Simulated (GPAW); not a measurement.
# Core-hole calculation of the Zn K edge in zinc-blende (ZnS)₁₋ₓ(ZnSe)ₓ at x = 0.5

What does the Zn K edge look like in zinc-blende (ZnS)₁₋ₓ(ZnSe)ₓ at x = 0.5?

Main program and level: GPAW 26.7.0; X-ray absorption from dipole matrix elements to empty bands, plane-wave PAW LDA.

## 1. Starting point

The cell holds 16 atoms: 8 Zn, 4 S and 4 Se. Its edges and angles: a = 7.833 Å, b = 7.833 Å, c = 7.833 Å, α = 60.0°, β = 60.0°, γ = 60.0°. 16-atom zinc-blende cell, 4 of 8 S sites taken by Se at random, lattice constants typed for the ends and interpolated (Vegard).

## 2. Relaxation

Bond lengths around the absorber set the edge shape, so the atoms are relaxed before any spectrum.

File relax.py:

```python
import numpy as np
from ase import Atoms
from ase.parallel import parprint, paropen
from gpaw import GPAW, PW, FermiDirac, Mixer, MixerDif, setup_paths
from ase.optimize import BFGS

atoms = Atoms('ZnSZnSeZnSeZnSZnSeZnSeZnSZnS',
    cell=[[0, 5.539, 5.539],
     [5.539, 0, 5.539],
     [5.539, 5.539, 0]],
    scaled_positions=[[0.998065, 0.002285, 0.998921],
     [0.126902, 0.125576, 0.126558],
     [0.002745, 0.000577, 0.499114],
     [0.124498, 0.123596, 0.623651],
     [0.996707, 0.500979, 0.001501],
     [0.128739, 0.623878, 0.12449],
     [0.999993, 0.503286, 0.500687],
     [0.124298, 0.625412, 0.624096],
     [0.498617, 0.003299, 0.999038],
     [0.623604, 0.125699, 0.123138],
     [0.499239, 0.999781, 0.503656],
     [0.624463, 0.12567, 0.62265],
     [0.498121, 0.501704, 0.997239],
     [0.625221, 0.625756, 0.124191],
     [0.500364, 0.49876, 0.498065],
     [0.628189, 0.625856, 0.625195]],
    pbc=True)
atoms.calc = GPAW(legacy_gpaw=True, mode=PW(400, force_complex_dtype=True), xc='LDA', setups={},
    kpts={'size': (3, 3, 3), 'gamma': True}, occupations=FermiDirac(0.08),
    charge=0, mixer=Mixer(0.1, 5, 50), maxiter=150,
    convergence={'density': 0.0001, 'eigenstates': 1e-6}, txt='relax.txt')
steps = []
opt = BFGS(atoms, logfile='-')
opt.attach(lambda: steps.append([atoms.get_potential_energy(), float(np.linalg.norm(atoms.get_forces(), axis=1).max())]))
done = opt.run(fmax=0.05, steps=30)
out = dict(done=bool(done), steps=steps, frac=atoms.get_scaled_positions().tolist())
import json
with paropen('out.json', 'w') as f:
    json.dump(out, f)
```

The run is started by

```
> OMP_NUM_THREADS=1 mpirun -n 4 gpaw python relax.py
```

Numbers of over 12 decimals in the logs are rounded to 6 here.

The program printed:

```text
Input parameters:
  convergence: {density: 0.0001,
                eigenstates: 1e-06}
  kpts: {gamma: True,
         size: (3, 3, 3)}
  maxiter: 150
  mixer: {backend: pulay,
          beta: 0.1,
          method: separate,
          nmaxold: 5,
          weight: 50}
  mode: {ecut: 400.0,
         force_complex_dtype: True,
         name: pw}
  occupations: {fixmagmom: False,
                name: fermi-dirac,
[...]
Forces in eV/Ang:
[...]
14 Zn   -0.00912    0.00684   -0.01488
 15 S    -0.00268    0.00722   -0.00788
Step     Time          Energy          fmax
BFGS:    0 00:57:24      -62.025102        0.781778
BFGS:    1 00:58:05      -62.076062        0.663589
BFGS:    2 00:58:59      -62.223258        0.105662
BFGS:    3 00:59:33      -62.225273        0.105736
BFGS:    4 01:00:07      -62.226811        0.077662
BFGS:    5 01:00:37      -62.228148        0.040599
[key lines of the parts left out:]
Converged after 7 iterations.
Dipole moment: (-24.267259, -26.526798, -24.478610) |e|*Ang
Free energy:    -62.228148
Fermi level: 4.29398
```

Elapsed: 4.2 min, on 4 MPI ranks of Arm Neoverse V2, shared host; peak memory 0.38 GiB.

In 5 steps the energy fell by 203 meV (energies extrapolated to zero smearing) and the largest force to 0.041 eV/Å. Atom 13 (Zn; the text counts from 1, the script from 0) is among those that moved most, by 0.09 Å.

## 3. Ground state of the crystal

The ground state comes first: it tells whether the system has a gap, which decides how the excited electron is treated.

File scf.py:

```python
import numpy as np
from ase import Atoms
from ase.parallel import parprint, paropen
from gpaw import GPAW, PW, FermiDirac, Mixer, MixerDif, setup_paths
from gpaw.test import gen
setup_paths.insert(0, '.')
gen('Zn', name='nch1s', xcname='LDA', corehole=(1, 0, 0), write_xml=True)
from gpaw.mpi import world
world.barrier()

atoms = Atoms('ZnSZnSeZnSeZnSZnSeZnSeZnSZnS',
    cell=[[0, 5.539, 5.539],
     [5.539, 0, 5.539],
     [5.539, 5.539, 0]],
    scaled_positions=[[0.0030066, 0.0041118, 0.0035294],
     [0.1246707, 0.1262452, 0.1244957],
     [0.0073567, 0.9928325, 0.4925987],
     [0.1243928, 0.1264845, 0.6245004],
     [0.9953097, 0.4981514, 0.9974572],
     [0.1247501, 0.6254383, 0.1247121],
     [0.9944229, 0.5081673, 0.5062226],
     [0.1256136, 0.6252987, 0.6255094],
     [0.4929964, 0.9944371, 0.0053587],
     [0.6239632, 0.1260404, 0.1249825],
     [0.5032683, 0.9895148, 0.5040521],
     [0.6258877, 0.1260251, 0.6241186],
     [0.5070879, 0.5077172, 0.9916366],
     [0.6242879, 0.6262691, 0.1240335],
     [0.4969123, 0.5104029, 0.4951444],
     [0.6258185, 0.6249523, 0.6238297]],
    pbc=True)
atoms.calc = calc = GPAW(legacy_gpaw=True, mode=PW(400, force_complex_dtype=True), xc='LDA', setups={2: 'nch1s'},
    kpts={'size': (3, 3, 3), 'gamma': True}, occupations=FermiDirac(0.05),
    charge=0, mixer=Mixer(0.1, 5, 50), maxiter=150,
    convergence={'density': 0.0001, 'eigenstates': 1e-6}, txt='scf.txt')
energy = atoms.get_potential_energy() + calc.get_reference_energy()
ef = calc.get_fermi_level()
out = dict(energy=energy, fermi=ef, forces=atoms.get_forces().tolist())
parprint(f'all-electron energy {energy:.4f} eV, Fermi level {ef:.4f} eV')
ev = np.array([[calc.get_eigenvalues(k, s) for k in range(len(calc.get_ibz_k_points()))] for s in range(calc.get_number_of_spins())])
out['homo'], out['lumo'], out['counts'] = ev[ev < ef].max(), ev[ev > ef].min(), sorted(set((ev < ef).sum((0, 2)).tolist()))
out['filled'] = (ev[:, 0] < ef).sum(1).tolist()
import json
with paropen('out.json', 'w') as f:
    json.dump(out, f)
```

The run is started by

```
> OMP_NUM_THREADS=1 mpirun -n 4 gpaw python scf.py
```

The program printed:

```text
Input parameters:
  convergence: {density: 0.0001,
                eigenstates: 1e-06}
  kpts: {gamma: True,
         size: (3, 3, 3)}
  maxiter: 150
  mixer: {backend: pulay,
          beta: 0.1,
          method: separate,
          nmaxold: 5,
          weight: 50}
  mode: {ecut: 400.0,
         force_complex_dtype: True,
         name: pw}
  occupations: {fixmagmom: False,
                name: fermi-dirac,
                width: 0.05}
  setups: {2: nch1s}

Initialize ...

[... PAW data sets ...]

Reference energy: -697670.243966  # eV

Spin-paired calculation

[... convergence settings ...]
Symmetries present (total): 1
  [... symmetry matrices ...]

27 k-points: 3 x 3 x 3 Monkhorst-Pack grid
14 k-points in the irreducible part of the Brillouin zone
       k-points in crystal coordinates                weights
   0:     0.00000000    0.00000000    0.00000000          1/27
   1:     0.00000000    0.00000000    0.33333333          2/27
   2:     0.00000000    0.33333333   -0.33333333          2/27
   3:     0.00000000    0.33333333    0.00000000          2/27
   4:     0.00000000    0.33333333    0.33333333          2/27
   5:     0.33333333   -0.33333333   -0.33333333          2/27
   6:     0.33333333   -0.33333333    0.00000000          2/27
   7:     0.33333333   -0.33333333    0.33333333          2/27
   8:     0.33333333    0.00000000   -0.33333333          2/27
   9:     0.33333333    0.00000000    0.00000000          2/27
          ...
  13:     0.33333333    0.33333333    0.33333333          2/27

Wave functions: Plane wave expansion
  Cutoff energy: 400.000 eV
  Number of coefficients (min, max): 6175, 6183
  Pulay-stress correction: 0.000000 eV/Ang^3 (de/decut=0.000000)
  Using FFTW library
  Wavefunction extrapolation:
    Improved wavefunction reuse through dual PAW basis

Occupation numbers: Fermi-Dirac:
  width: 0.0500  # eV

Eigensolver
   Davidson(niter=2)

Densities:
  Coarse grid: 40*40*40 grid
  Fine grid: 80*80*80 grid
  Total Charge: 0.000000

Density mixing:
  Method: separate
  Backend: pulay
  Linear mixing parameter: 0.1
  old densities: 5
  Width of damping distribution: 1.1
  Damping of long wavelength oscillations: 50

[... Hamiltonian set-up ...]
Number of atoms: 16
Number of atomic orbitals: 104
Number of bands in calculation: 91
Number of valence electrons: 144
Bands to converge: occupied

... initialized

Initializing position-dependent things.

Density initialized from atomic densities
Creating initial wave functions:
  91 bands from LCAO basis set

                                  Zn
                          Zn

                               Zn
                            S
                    S Zn        Zn
                        Zn
                     Se
                             Zn
             Se           S

                  Se
                    Se

           S

       Zn

Atomic positions and initial magnetic moments

Positions:
   0 Zn     0.042325    0.036203    0.039429    ( 0.0000,  0.0000,  0.0000)
   1 S      1.388854    1.380133    1.389823    ( 0.0000,  0.0000,  0.0000)
   2 Zn     8.227803    2.769253    5.540048    ( 0.0000,  0.0000,  0.0000)
   3 Se     4.159705    4.148119    1.389609    ( 0.0000,  0.0000,  0.0000)
   4 Zn     8.284176   11.037936    8.272281    ( 0.0000,  0.0000,  0.0000)
   5 Se     4.155083    1.381771    4.155294    ( 0.0000,  0.0000,  0.0000)
   6 Zn     5.618706    8.312075    8.322847    ( 0.0000,  0.0000,  0.0000)
[...]
13 S      4.155926    4.144952    6.926835    ( 0.0000,  0.0000,  0.0000)
  14 Zn     5.569726    5.495002    5.579519    ( 0.0000,  0.0000,  0.0000)
  15 S      6.917003    6.921801    6.928019    ( 0.0000,  0.0000,  0.0000)

Unit cell:
           periodic     x           y           z      points  spacing
  1. axis:    yes    0.000000    5.539000    5.539000    40     0.1599
  2. axis:    yes    5.539000    0.000000    5.539000    40     0.1599
  3. axis:    yes    5.539000    5.539000    0.000000    40     0.1599

  Lengths:   7.833329   7.833329   7.833329
  Angles:   60.000000  60.000000  60.000000

Effective grid spacing dv^(1/3) = 0.1745

iter:   1   -63.360309
iter:   2   -63.453820   -0.17  -1.22
iter:   3   -62.276456   -1.17  -1.29
iter:   4   -62.361397   -1.73  -1.58
iter:   5   -62.294307   -2.08  -1.67
iter:   6   -62.258232   -3.12  -2.19
iter:   7   -62.241128c  -2.49  -2.58
iter:   8   -62.229344c  -3.37  -2.57
iter:   9   -62.229471c  -3.90  -2.96
iter:  10   -62.228146c  -4.25  -3.16
iter:  11   -62.228156c  -5.16  -3.78
iter:  12   -62.228152c  -5.74  -3.96
iter:  13   -62.228143c  -5.90  -4.04c
iter:  14   -62.228141c  -7.01c -4.57c

Converged after 14 iterations.

Dipole moment: (-24.269282, -26.527548, -24.480049) |e|*Ang

Energy contributions relative to reference atoms: (reference = -697670.243966)

Kinetic:        +74.816371
Potential:      -63.514706
External:        +0.000000
XC:             -73.225328
Entropy (-ST):   -0.000000
Local:           -0.304478
SIC:             +0.000000
--------------------------
Free energy:    -62.228141
Extrapolated:   -62.228141

Showing only first 2 kpts
 Kpt  Band  Eigenvalues  Occupancy
  0    70      3.58754    2.00000
  0    71      3.60230    2.00000
  0    72      4.89703    0.00001
  0    73      6.09387    0.00000

  1    70      3.28346    2.00000
  1    71      3.33401    2.00000
  1    72      6.11089    0.00000
  1    73      6.32475    0.00000

Fermi level: 4.26880

Gap: 1.295 eV
Transition (v -> c):
  (s=0, k=0, n=71, [0.00, 0.00, 0.00]) -> (s=0, k=0, n=72, [0.00, 0.00, 0.00])
No difference between direct/indirect transitions

Forces in eV/Ang:
  0 Zn   -0.01001    0.00261   -0.00852
  1 S     0.01517    0.01157    0.01578
  2 Zn    0.02336    0.00624   -0.00210
  3 Se   -0.02141   -0.01327   -0.01511
  4 Zn   -0.00283   -0.00849    0.02002
  5 Se   -0.02127    0.01830    0.00238
  6 Zn   -0.00478   -0.01283    0.00861
[...]
13 S    -0.00242    0.01534    0.00163
 14 Zn   -0.00632    0.00550   -0.01385
 15 S    -0.00680    0.00482   -0.01416
Scalar-relativistic atomic LDA calculation for Zn (Zinc, Z=30)
Core hole in 1s state (1s occupation: 2.0)
600 radial gridpoints.
|------------------------------------------------|
|------------------------------------------------|
[... the atom generator's iteration count ...]

Energy contributions:
-------------------------
Kinetic:    +1820.136505
XC:           -68.759408
Potential:  -3544.299429
-------------------------
Total:      -1792.922333

state      eigenvalue         ekin         rmax
-----------------------------------------------
1s^2.0 :  -349.206168   449.580746        0.033
2s^2.0 :   -42.473795    85.129008        0.190
2p^6.0 :   -36.877768    83.147768        0.152
3s^2.0 :    -4.724967    18.930386        0.589
3p^6.0 :    -3.060180    16.736648        0.592
3d^10.0:    -0.383140    11.061255        0.564
4s^2.0 :    -0.228494     1.468588        2.078
4p^0.0 :    -0.045217     0.573191        3.031
-----------------------------------------------
(units: Bohr and Hartree)

Generating PAW setup
Kinetic energy of the core from tauc = 1724.019189
Cutoffs:
rc(s)=2.430
rc(p)=2.400
rc(d)=2.230
rc(vbar)=2.260
rc(comp)=2.200
rc(nct)=2.430

Kinetic energy of the core states: 1706.586777
Charge: 0.0
Core electrons: 18.0
Valence electrons: 12.0
Pseudo-core charge: 0.107007
Shape function alpha=2.066
Pseudo-electron charge 3.914685
state    eigenvalue         norm
--------------------------------
4s(2) :    -0.228494     1.130383
*s    :     0.771506
4p(0) :    -0.045217     1.008310
*p    :     0.954783
3d(10):    -0.383140     0.154691
*d    :     0.616860
--------------------------------

Diagonalizing with gridspacing h=0.050

state   all-electron     PAW
-------------------------------
4s:      -0.228494    -0.228671
4p:      -0.045217    -0.045275
3d:      -0.383140    -0.383726
*f:                    0.072913
-------------------------------
all-electron energy -697732.4721 eV, Fermi level 4.2688 eV
```

The job ended after 67 s (4 MPI ranks; peak memory 0.37 GiB).

The mesh shows a gap of 1.29 eV. The excited electron is kept all the same, so that all members of the series, with or without a gap, are treated alike.

## 4. Reference energy of the cell

The photon energy needs a difference of total energies, so the cell and mesh of the coming hole run are first run without a hole.

scf.py, as its differences from that of step 3:

```diff
@@ -32,3 +32,3 @@
 atoms.calc = calc = GPAW(legacy_gpaw=True, mode=PW(400, force_complex_dtype=True), xc='LDA', setups={2: 'nch1s'},
-    kpts={'size': (3, 3, 3), 'gamma': True}, occupations=FermiDirac(0.05),
+    kpts={'size': (3, 3, 3), 'gamma': True}, occupations=FermiDirac(0.02),
     charge=0, mixer=Mixer(0.1, 5, 50), maxiter=150,
```

The program printed:

```text
Input parameters:
  convergence: {density: 0.0001,
                eigenstates: 1e-06}
  kpts: {gamma: True,
         size: (3, 3, 3)}
  maxiter: 150
  mixer: {backend: pulay,
          beta: 0.1,
          method: separate,
          nmaxold: 5,
          weight: 50}
  mode: {ecut: 400.0,
         force_complex_dtype: True,
         name: pw}
  occupations: {fixmagmom: False,
                name: fermi-dirac,
[...]
*s    :     0.771506
4p(0) :    -0.045217     1.008310
*p    :     0.954783
3d(10):    -0.383140     0.154691
*d    :     0.616860
--------------------------------

Diagonalizing with gridspacing h=0.050

state   all-electron     PAW
-------------------------------
4s:      -0.228494    -0.228671
4p:      -0.045217    -0.045275
3d:      -0.383140    -0.383726
*f:                    0.072913
-------------------------------
all-electron energy -697732.4721 eV, Fermi level 4.1015 eV
[key lines of the parts left out:]
Converged after 14 iterations.
Dipole moment: (-24.269282, -26.527548, -24.480049) |e|*Ang
Free energy:    -62.228141
Fermi level: 4.10146
```

Run time: 66 s. Hardware: 4 MPI ranks; peak memory 0.37 GiB; 4.4 min of CPU time.

Reference energy: -697732.472 eV with the cores included.

[end of part 1 of 3]

[Banner, clock and machine lines of the logs are left out without a mark of their own.]

[Logs are printed without paths, hosts, clocks, repeated set-up lines and the standing remarks that a program may print on its own settings, such as how far it seeks lower states.]

[Hosts, paths, dates, database ids (printed as entryN), source tags and the programs' standing remarks are cut or masked in the printed files.]

[Lists of maxima count a maximum above −3 eV only where it reaches 4 % of the highest in the window and stands out from its surroundings by 2 % of it (1.5 % where it reaches 55 %); shoulders and weaker maxima are passed over, and of the rest the first, up to two pre-edge ones and the few strongest are named.]
